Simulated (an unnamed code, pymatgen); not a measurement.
# What cell gives these lines?

Radiation: Cu Kα1 X-rays, λ = 1.54056 Å. One phase. It contains Sb, Ge and Na. Its calculated density is 2.38 g/cm³.

The pattern is calculated, not measured: kinematic powder X-ray diffraction, neutral independent atoms without anomalous dispersion, Lorentz-polarisation factor of an unpolarised beam without monochromator (pymatgen; isotropic B of 0.52 Å² (Sb), 0.71 Å² (Ge) and 0.91 Å² (Na)). Listed are lines of intensity 0.5 or more between 5° and 50°.

2θ in degrees (relative intensity): 9.219 (12), 18.499 (46), 19.366 (37), 21.487 (89), 26.906 (6.1), 27.903 (0.9), 33.875 (92), 34.192 (100), 35.181 (3.0), 37.503 (8.3), 38.869 (39), 39.316 (5.8), 40.470 (17), 42.546 (2.1), 43.780 (1.7), 44.439 (1.5), 48.897 (34)

Q: What are the crystal system, the lattice parameters and the possible space groups?

The lines index on hexagonal axes, where 1/d² = 4(h² + hk + k²)/(3a²) + l²/c². Least squares over the listed lines gives 4/(3a²) = 0.047682 and 1/c² = 0.010886 Å⁻².

| 2θ (°) | 1/d² obs | hkl | 1/d² calc |
| --- | --- | --- | --- |
| 9.219 | 0.01088 | 001 | 0.01089 |
| 18.499 | 0.04354 | 002 | 0.04354 |
| 19.366 | 0.04768 | 100 | 0.04768 |
| 21.487 | 0.05857 | 101 | 0.05857 |
| 26.906 | 0.09122 | 102 | 0.09122 |
| 27.903 | 0.09797 | 003 | 0.09797 |
| 33.875 | 0.14304 | 110 | 0.14305 |
| 34.192 | 0.14565 | 103 | 0.14565 |
| 35.181 | 0.15393 | 111 | 0.15393 |
| 37.503 | 0.17417 | 004 | 0.17417 |
| 38.869 | 0.18659 | 112 | 0.18659 |
| 39.316 | 0.19073 | 200 | 0.19073 |
| 40.470 | 0.20162 | 201 | 0.20161 |
| 42.546 | 0.22185 | 104 | 0.22185 |
| 43.780 | 0.23427 | 202 | 0.23427 |
| 44.439 | 0.24102 | 113 | 0.24102 |
| 48.897 | 0.28870 | 203 | 0.28870 |

Cell: a = 5.2880 Å, c = 9.5846 Å; volume 232.1 Å³.

In the true structure no condition holds for general hkl: the lattice is primitive. The space group sets no further condition on zones or rows. Absences alone leave P3, P-3, P312, P321, P3m1, P31m, P-31m, P-3m1, P6, P-6, P6/m, P622, P6mm, P-6m2, P-62m and P6/mmm; intensities must choose among them.

The cell's mass is ρV/1.6605 = 332 u, which 1 × Na6GeSb (332.34 u each) matches.

The structure behind the pattern is Na6GeSb in P-6m2 (no. 187):

| site | atom | x | y | z |
| --- | --- | --- | --- | --- |
| 1b | Sb | 0 | 0 | 1/2 |
| 1e | Ge | 2/3 | 1/3 | 0 |
| 2i | Na | 2/3 | 1/3 | 0.3289 |
| 2g | Na | 0 | 0 | 0.1704 |
| 1d | Na | 1/3 | 2/3 | 1/2 |
| 1c | Na | 1/3 | 2/3 | 0 |

The structure is made up (other elements in a known structure type) and was relaxed with DFT (PBE) in that symmetry; it need not be stable.

Run times and hardware (Na6GeSb), all on 4 threads of Arm Neoverse V1, shared host:

| program | run | level | atoms | k-mesh | cutoff | wall time |
| --- | --- | --- | --- | --- | --- | --- |
| pymatgen | X-ray powder pattern | – | – | – | – | 1.6 s |
| unnamed code | cell relaxation | PBE | 8 | 6×6×3 | 420 eV | 24 s |

[A formula made up here can match a known compound.]
